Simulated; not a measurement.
## From LDA to G0W0: SnS2/SnS2 (1T bilayer)

Aim: the quasiparticle gap of SnS2/SnS2 (1T bilayer), starting from LDA.

Program: an electronic-structure code. Level of theory: LDA, then G0W0 on it, plane waves, PAW. Results are calculated unless marked as measured.

## (1) The structure

The cell holds 6 atoms: 2 Sn and 4 S. Its edges and angles: a = 3.627 Å, b = 3.627 Å, c = 40.500 Å, α = 90.0°, β = 90.0°, γ = 120.0°. Regions: layer 1 (SnS2), 3 atoms (1 Sn and 2 S); layer 2 (SnS2), 3 atoms (1 Sn and 2 S). Vacuum lies along c.

The structure was relaxed with LDA. The runs that relaxed it are not among those shown. The Coulomb interaction is cut off across the vacuum.

## (2) Bands along the symmetry lines

The cheap functional maps the bands first; the places of the edges decide which points the dearer methods must see.

This step: DFT, LDA, plane waves, PAW; PAW set soft_1.

Input file input.yaml:

```yaml
crystal:
  lattice:
    - [3.6265353099, 0.0, 0.0]
    - [-1.813267655, 3.1406717061, 0.0]
    - [0.0, 0.0, 40.5]
  atoms:
    - { symbol: Sn, position: [0.0, 0.0, 0.4294629998] }
    - { symbol: S, position: [0.3333333333, 0.6666666667, 0.4657280877] }
    - { symbol: S, position: [0.6666666667, 0.3333333333, 0.393378664] }
    - { symbol: Sn, position: [0.6666666667, 0.3333333333, 0.5704848011] }
    - { symbol: S, position: [0.3333333333, 0.6666666667, 0.606621336] }
    - { symbol: S, position: [0.0, 0.0, 0.5342433797] }
  periodic: [true, true, false]
kpoints:
  mp_grid: { grid: [6, 6, 1] }
  band_path:
    path:
      - [0, 0, 0]
      - [0.5, 0, 0]
      - [0.3333333333333, 0.3333333333333, 0]
      - [0, 0, 0]
    npoints: 10
hamiltonian:
  xc: lda
  pseudopotentials: { kind: paw, paw: { folder: soft_1 }, xc_functional: pbe }
scf:
  occupations: { method: fermi_dirac, width: 0.02 }
  n_extra_bands: 6
output:
  eigenvalues: true
  write_density: true
  write_potential: true
  elf: true
  volumetric_format: npy
```

The run is started by

```console
dft run input.yaml --threads 4 --pin off --max-ram 17510MiB --backend cpu --events-out ev --progress --plain --runs-dir out
```

Numbers of over 12 decimals in the logs are rounded to 6 here.

Output:

```text
scf.n_extra_bands = 6 over 26 filled bands (N_el = 52.0): the run solves 32 bands
Engine: dft, aarch64-unknown-linux-gnu
Pseudopotentials: kind: paw
Pseudopotential: Sn, paw, valence charge 14, recommended cutoff 420 eV (normal), soft_1/Sn.paw
Pseudopotential: S, paw, valence charge 6, recommended cutoff 420 eV (normal), soft_1/S.paw
Functional definition: SPW92
  exchange = slater_x
  correlation = pw_c
Crystal: 6 atoms, lattice volume = 461.285 Å³
Basis set: ecut = 420 eV, 8871 PW (Γ)
Bands: 32, of which v1, the nominal top of the filled ones, is band 26 counted from 1 (25 counted from 0)
Symmetry: 6 space group operations
Space group: P3m1 (ITA 156), of the structure as read, at distance tolerance 7.7e-5 Å
k-points: 7 of 36 (time reversal used)
Non-local potential: Sn, projectors of the file, l = 0: 2, l = 1: 2, l = 2: 2, l = 3: 1
Non-local potential: S, projectors of the file, l = 0: 2, l = 1: 2, l = 2: 1
PAW form: soft (Blöchl's): semilocal exchange-correlation on the pseudo side does not see the compensation charge
PAW frozen core: Sn, regenerated for the run's functional, and the local potential with it (the file was generated under x = pbe(κ = 0.804, μ = 0.219515), c = pbe(β = 0.066725))
PAW frozen core: S, regenerated for the run's functional, and the local potential with it (the file was generated under x = pbe(κ = 0.804, μ = 0.219515), c = pbe(β = 0.066725))
PAW one-centre angular grid: Sn, 590 points (default); XC on 64 Gauss nodes
PAW one-centre angular grid: S, 110 points (default); XC on 64 Gauss nodes
Initial density: superposition of atomic densities (neutral atoms: chi_scale 0, normalization atom)
Initial wavefunctions: pseudopotential atomic-orbital guess
Functional: x = slater, c = lda
SCF iter   1: F=—  HF=-15240.587498 eV  |F-HF|=—  |Δ(HF+E_count)|=         —  Δρ=2.06e-2  dr2=2.97e0  ethr=3.10e-3  ⟨swp⟩=19.6  Hψ=1934  notcnv=0
preconditioner: auto → Resta (q_TF=auto, 1.896 Å⁻¹)  ε∞=1.7  [insulator: Δε(μ)=1.799 eV  Ē_g=15.139 eV  σ=0.020 eV  W_gap=1.00  n_scr=24 (ndim 8)  ℏωp=12.5 eV  f_vac=0.694  D(μ)=0.00/eV (n_scr^D=0)  ε∞_Penn≈1.7  vacuum switching on, ρ_ref=1.7e-2 e/Å³]
SCF iter   2: F=—  HF=-15239.645851 eV  |F-HF|=—  |Δ(HF+E_count)|=   9.42e-1  Δρ=8.14e-3  dr2=2.61e-1  ethr=3.10e-3  ⟨swp⟩=4.9  Hψ=608  notcnv=0  defer=12
SCF iter   3: F=—  HF=-15239.593900 eV  |F-HF|=—  |Δ(HF+E_count)|=   5.20e-2  Δρ=3.83e-3  dr2=6.14e-2  ethr=5.02e-4  ⟨swp⟩=3.9  Hψ=434  notcnv=0  defer=12
SCF iter   4: F=—  HF=-15239.596717 eV  |F-HF|=—  |Δ(HF+E_count)|=   2.82e-3  Δρ=1.91e-3  dr2=1.12e-1  ethr=1.18e-4  ⟨swp⟩=4.7  Hψ=490  notcnv=0  defer=12
SCF iter   5: F=—  HF=-15239.584923 eV  |F-HF|=—  |Δ(HF+E_count)|=   1.18e-2  Δρ=8.27e-4  dr2=9.65e-3  ethr=1.18e-4  ⟨swp⟩=4.0  Hψ=350  notcnv=0  defer=12
SCF iter   6: F=—  HF=-15239.583974 eV  |F-HF|=—  |Δ(HF+E_count)|=   9.49e-4  Δρ=2.07e-4  dr2=6.25e-4  ethr=1.86e-5  ⟨swp⟩=2.9  Hψ=347  notcnv=0  defer=12
SCF iter   7: F=—  HF=-15239.584013 eV  |F-HF|=—  |Δ(HF+E_count)|=   3.81e-5  Δρ=1.09e-4  dr2=2.95e-4  ethr=1.20e-6  ⟨swp⟩=3.3  Hψ=446  notcnv=0  defer=12
SCF iter   8: F=—  HF=-15239.583983 eV  |F-HF|=—  |Δ(HF+E_count)|=   2.91e-5  Δρ=4.65e-5  dr2=7.83e-6  ethr=5.68e-7  ⟨swp⟩=2.4  Hψ=263  notcnv=0  defer=12
SCF iter   9: F=—  HF=-15239.584084 eV  |F-HF|=—  |Δ(HF+E_count)|=   1.01e-4  Δρ=1.28e-5  dr2=6.18e-7  ethr=1.51e-8  ⟨swp⟩=3.1  Hψ=515  notcnv=0  defer=12
SCF iter  10: F=-15239.584084 eV  HF=-15239.584084 eV  |F-HF|=2.86e-8  |Δ(HF+E_count)|=   2.77e-8  Δρ=3.99e-6  dr2=7.46e-8  ethr=1.92e-10  ⟨swp⟩=18.3  Hψ=1202  notcnv=0
SCF 1 converged in 10 iterations: F = -15239.584084 eV  dr2 = 7.46e-8
  greatest PAW one-centre occupation: 0.995 electrons in one spin orbital (limit 2), on the Sn atom at site 0 (counted from 0), in its partial waves of l = 2
NSCF: frozen V_eff on 31 k-points
WARN: The output density's exchange-correlation potential varies sharply where the density is thin. Do not read a vacuum level from v_tot or v_xc, or from such a field of the output density. On a cell that repeats whose density bears no net charge and no dipole along the vacuum's axis use v_es (v_loc + v_h of the components); under efield.dipole_correction with no amplitude use v_es + v_field, which holds any externa [...]
SCF converged after 10 iterations
Free energy (F): -15239.584084 eV
Harris-Foulkes:  -15239.584084 eV  (|F-HF|=2.86e-8)
Internal energy: -15239.584084 eV  (E = F + TS)
E sigma→0 (E₀):  -15239.584084 eV
Fermi energy:    -6.173649 eV
--- Per-component energies (eV) ---
  E_band       = -928.075656
  E_kinetic    = 764.208958
  E_local      = -144861.002497  (includes V_loc(G=0)·N_el)
  E_nonlocal   = 442.664891
  E_hartree    = 71958.718106
  E_xc         = -601.523623
  E_vxc        = -492.806386  (∫ρ·V_xc dr)
  E_paw        = -10763.026950  (= ΣΔE_a)
  E_vpaw       = -698.586633  (= ΣTr[D̂ρ^β])
  E_aug_tail   = 0.000561  (compensation charges beyond the density's cutoff)
  E_ewald      = 67818.913898
  E_core_change = 1.462573  (= ΣΔE_core)
  E_smearing   = -0.000000  (= −TS)
  E_closure    = 0.000000  (closes the sum)
  Σ components = -15239.584084   (vs F -15239.584084, Δ=0.00e0)
--- Band table (eV; the first three rows and the last of 7) ---
  k-point 0: bands = [... 22 lower, -7.0510, -7.0510, -6.9491, -6.9491, -4.6884, -3.9629, -3.2589, -3.1581, ... 2 higher]
  k-point 1: bands = [... 22 lower, -7.8767, -7.0386, -6.9977, -6.8388, -3.9907, -3.8813, -2.3629, -2.1823, ... 2 higher]
  k-point 2: bands = [... 22 lower, -7.7041, -7.2014, -7.1576, -6.9740, -5.0190, -4.7653, -2.1785, -1.9806, ... 2 higher]
  k-point 6: bands = [... 22 lower, -7.9692, -7.6668, -7.6448, -7.2767, -4.2838, -4.2046, -1.2129, -0.9306, ... 2 higher]
```

Wall time 10 s (4 threads of Arm Neoverse V1, shared host); peak memory 0.76 GiB.

Numbers from this step:

```yaml
filled_bands: 26
gap: 1.311 eV
valence_top_at: k = (0.150, 0.000, 0.000)
conduction_bottom_at: M
least_direct_gap: 1.542 eV
cell_height: 40.5 Å
thickness_between_outer_atoms: 8.636 Å
ionisation_potential_top_face: 6.851 eV
electron_affinity_top_face: 5.540 eV
```

The gap is indirect, with the least direct gap 0.23 eV higher.

The electronic bands at the labelled points (eV, zero at the top of the highest nominally filled band):

```tsv
point	band 23	band 24	band 25	band 26	band 27	band 28	band 29	band 30
Γ	-0.21	-0.21	-0.11	-0.11	2.15	2.87	3.58	3.68
halfway	-1.01	-0.25	-0.22	-0.05	2.35	2.59	4.69	4.95
M	-0.82	-0.48	-0.48	-0.23	1.31	1.58	4.45	4.59
halfway	-1.10	-0.88	-0.60	-0.37	2.19	2.31	5.46	5.63
K	-1.13	-0.83	-0.81	-0.44	2.55	2.63	5.62	5.91
halfway	-1.10	-0.92	-0.55	-0.03	2.72	2.93	5.38	5.40
Γ	-0.21	-0.21	-0.11	-0.11	2.15	2.87	3.58	3.68
```

Electrostatic potential energy in the ca plane at fractional y = 0.000, with atoms of Sn and S within 0.2 Å of it. With pseudopotentials it is smooth inside the atoms' cores, unlike the true potential.

Ten even steps from '0' (-38 eV) to '9' (0 eV), each cell a mean:
```
99999999999999999999861485058999972000488999
99999999999999999999874111378999986224788889
99999999999999999999887656788999998878877788
99999999999999999998888888888899999998766677
99999999999999999998788888887899999998765677
99999999999999999998888777888899999988776788
99999999999999999999886323688999998656888888
99999999999999999999872142168999984001688899
99999999999999999999860698158999971000389999
```
Columns run along c (16.0 Å, from fractional 0.21 to 0.61 of the cell; values clipped at the 3rd and 97th percentile), rows up along a (3.6 Å). Atoms in or near the plane, at fractional coordinates: Sn at (0.43, 0.00), S at (0.53, 0.00).

Valence density in the ca plane at fractional y = 0.000, with atoms of Sn and S within 0.2 Å of it. It is the smooth field of the valence electrons, not physical close to the nuclei.

Ten steps, logarithmic in the rise over the least value, from '0' (0 e/Å³) to '9' (11 e/Å³), each cell a mean:
```
00000000000000000000125898621000134445421100
00000000000000000001123566421100123444321111
00000000000000000011222232222210012233222222
00000000000000000012322212223211000112223333
00000000000000000112332211233221000111223333
00000000000000000012222222222211001222222223
00000000000000000011223344322110012343322111
00000000000000000001124787521100124555421111
00000000000000000000126999631000135434421000
```
Columns run along c (16.0 Å, from fractional 0.21 to 0.61 of the cell), rows up along a (3.6 Å). Atoms in or near the plane, at fractional coordinates: Sn at (0.43, 0.00), S at (0.53, 0.00).

## (3) One-shot GW

G0W0 replaces the xc potential by the self-energy, built once from these orbitals. Only a window of levels is corrected, while the sums run over the empty bands that the input names. This step takes PAW set soft_1 files.

This step: G0W0 on LDA, plane waves, PAW; PAW set soft_1.

input.yaml, the sections that differ from step 2:

```yaml
kpoints:
  mp_grid: { grid: [6, 6, 1] }
scf:
  occupations: { method: fixed }
  convergence: { dr2_threshold: 1.0e-10 }
gw:
  n_empty_bands: 680
  ecut_chi: 75.0
  qp_bands: [v2, c2]
  qp_kpoints: band_edges
  screening: { model: contour_deformation }
# crystal, hamiltonian: as in step 2
# output: removed
```

Output:

```text
[...]
Crystal: 6 atoms, lattice volume = 461.285 Å³
Basis set: ecut = 420 eV, 8871 PW (Γ)
Bands: 32, of which v1, the nominal top of the filled ones, is band 26 counted from 1 (25 counted from 0)
Symmetry: 6 space group operations
[...]
k-points: 7 of 36 (time reversal used)
[...]
SCF iter   1: F=—  HF=-15240.586813 eV  |F-HF|=—  |Δ(HF+E_count)|=         —  Δρ=2.06e-2  dr2=2.97e0  ethr=3.10e-3  ⟨swp⟩=8.0  Hψ=1258  notcnv=0  defer=28
[...]
SCF iter  13: F=-15239.584084 eV  HF=-15239.584084 eV  |F-HF|=1.06e-10  |Δ(HF+E_count)|=  2.36e-10  Δρ=1.22e-7  dr2=7.60e-11  ethr=1.00e-12  ⟨swp⟩=22.4  Hψ=1942  notcnv=0
SCF 1 converged in 13 iterations: F = -15239.584084 eV  dr2 = 7.60e-11
[...]
NSCF: frozen V_eff on 7 k-points
G₀W₀ screening: q 1/7
[... further progress lines ...]
SCF converged after 13 iterations
Free energy (F): -15239.584084 eV
[...]
Internal energy: -15239.584084 eV  (E = F + TS)
E sigma→0 (E₀):  -15239.584084 eV
Fermi energy:    -6.838809 eV
[...]
--- Band table (eV; the first three rows and the last of 7) ---
  k-point 0: bands = [... 22 lower, -7.0510, -7.0510, -6.9491, -6.9491, -4.6884, -3.9630, -3.2589, -3.1581, ... 2 higher]
  k-point 1: bands = [... 22 lower, -7.8767, -7.0387, -6.9977, -6.8388, -3.9907, -3.8813, -2.3629, -2.1824, ... 2 higher]
  k-point 2: bands = [... 22 lower, -7.7041, -7.2014, -7.1576, -6.9740, -5.0190, -4.7653, -2.1785, -1.9806, ... 2 higher]
  k-point 6: bands = [... 22 lower, -7.9692, -7.6668, -7.6448, -7.2767, -4.2839, -4.2046, -1.2129, -0.9305, ... 2 higher]
--- G₀W₀: contour deformation, 6 samples at zero and on the imaginary axis and 2 off it, 36 q-points, 680 empty bands' worth ---
  eigenvalues of the whole cell's RPA ε∞ on this k-mesh (on a slab, of 1 + 4πα/V) = 1.2351, 3.3353, 3.3353; static W/v taken at q = 0 is 0.464096
  gw.qp_kpoints: band_edges: 7 of 7 stored k-points solved, in 1 pass; an edge of the gap read off the rows below is read off those points alone
    ik  band        ε_KS         Σx   Σc(E_QP)       V_xc       Z   E_QP_lin       E_QP  E_QP is
     0    25     -6.9491   -18.3949     1.8242   -16.2567  0.7323    -7.2655    -7.2632  root
     0    26     -6.9491   -18.3949     1.8242   -16.2567  0.7323    -7.2655    -7.2632  root
     0    27     -4.6884   -11.7284    -3.2552   -15.8546  0.7734    -3.8043    -3.8175  root
     0    28     -3.9630   -11.9571    -3.4356   -16.3000  0.7619    -3.0365    -3.0556  root
     1    25     -6.9977   -18.2579     1.8887   -16.0415  0.7300    -7.3280    -7.3255  root
     1    26     -6.8388   -18.3495     1.8218   -16.2126  0.7332    -7.1561    -7.1539  root
     1    27     -3.9907   -11.6807    -3.5452   -16.1396  0.7531    -3.0566    -3.0770  root
     1    28     -3.8813   -11.8052    -3.5760   -16.2971  0.7500    -2.9443    -2.9654  root
     2    25     -7.1576   -17.9810     2.1564   -15.4267  0.7273    -7.5596    -7.5554  root
     2    26     -6.9740   -18.3059     1.8862   -16.0849  0.7311    -7.3113    -7.3088  root
     2    27     -5.0190   -10.7996    -3.2555   -14.8902  0.7639    -4.1706    -4.1838  root
     2    28     -4.7653   -10.6801    -3.3828   -14.9099  0.7621    -3.9032    -3.9184  root
     3    25     -7.3186   -18.1386     2.0337   -15.7428  0.7244    -7.6844    -7.6808  root
     3    26     -7.0684   -18.3010     1.9260   -16.0303  0.7297    -7.4159    -7.4131  root
     3    27     -5.5263   -10.7470    -3.0447   -14.5767  0.7664    -4.7314    -4.7415  root
     3    28     -5.2540   -10.8260    -3.1687   -14.8039  0.7647    -4.4332    -4.4450  root
     4    25     -7.3860   -17.8086     2.1779   -15.2266  0.7245    -7.7948    -7.7901  root
     4    26     -6.8693   -18.2343     2.0462   -15.8155  0.7307    -7.2452    -7.2420  root
     4    27     -4.1173   -11.7641    -3.4941   -16.1645  0.7483    -3.1897    -3.2111  root
     4    28     -3.9046   -11.8064    -3.6163   -16.3381  0.7435    -2.9643    -2.9891  root
     5    25     -7.3454   -17.8750     2.1819   -15.2886  0.7229    -7.7546    -7.7499  root
     5    26     -7.1452   -18.0665     2.1133   -15.5645  0.7267    -7.5378    -7.5339  root
     5    27     -4.5683   -11.3760    -3.3036   -15.5365  0.7542    -3.6952    -3.7115  root
     5    28     -4.3949   -11.4135    -3.4131   -15.7021  0.7507    -3.5010    -3.5195  root
     6    25     -7.6448   -17.6920     2.3022   -14.9591  0.7148    -8.0825    -8.0755  root
     6    26     -7.2767   -17.9816     2.1549   -15.4291  0.7241    -7.6787    -7.6743  root
     6    27     -4.2839   -11.0931    -3.4704   -15.4416  0.7508    -3.3870    -3.4058  root
     6    28     -4.2046   -11.3174    -3.5233   -15.7259  0.7479    -3.2961    -3.3194  root
```

It took 20 min on 4 threads; peak memory 9 GiB.

Numbers from this step:

| Item | Value |
| --- | --- |
| bands summed | 706 |
| plane waves in the screening matrix | 723 |
| q-points in the mesh | 36 |
| G0W0 gap on the mesh | 2.412 eV |
| k of the valence top | 0, 0.1667, 0 |
| k of the conduction bottom | 0, -0.5, 0 |
| starting gap on the mesh | 1.312 eV |
| Z at the valence top | 0.7332 |
| Z at the conduction bottom | 0.7664 |
| least direct G0W0 gap on the computed points | 2.672 eV |

The gap on the mesh goes from 1.31 eV to 2.41 eV, a correction of +1.10 eV. Between the two edge states, bare exchange in place of the xc potential would open the gap by 5.97 eV, and correlation takes back 4.87 eV.

[end of part 1 of 2]

[Paths, hosts, dates, memory and timing lines, banners, echoed tables and standing remarks are left out of the program output.]

[Logs are printed without paths, hosts, clocks, repeated set-up lines and the standing remarks that a program may print on its own settings, such as how far it seeks lower states.]

[Runs of the session that timed out or met a known fault of the program may be left out.]

[Cells called generated may have been cut or substituted from an entry of the Crystallography Open Database or the Materials Project.]

[Hosts, paths, dates, database ids (printed as entryN), source tags and the programs' standing remarks are cut or masked in the printed files.]
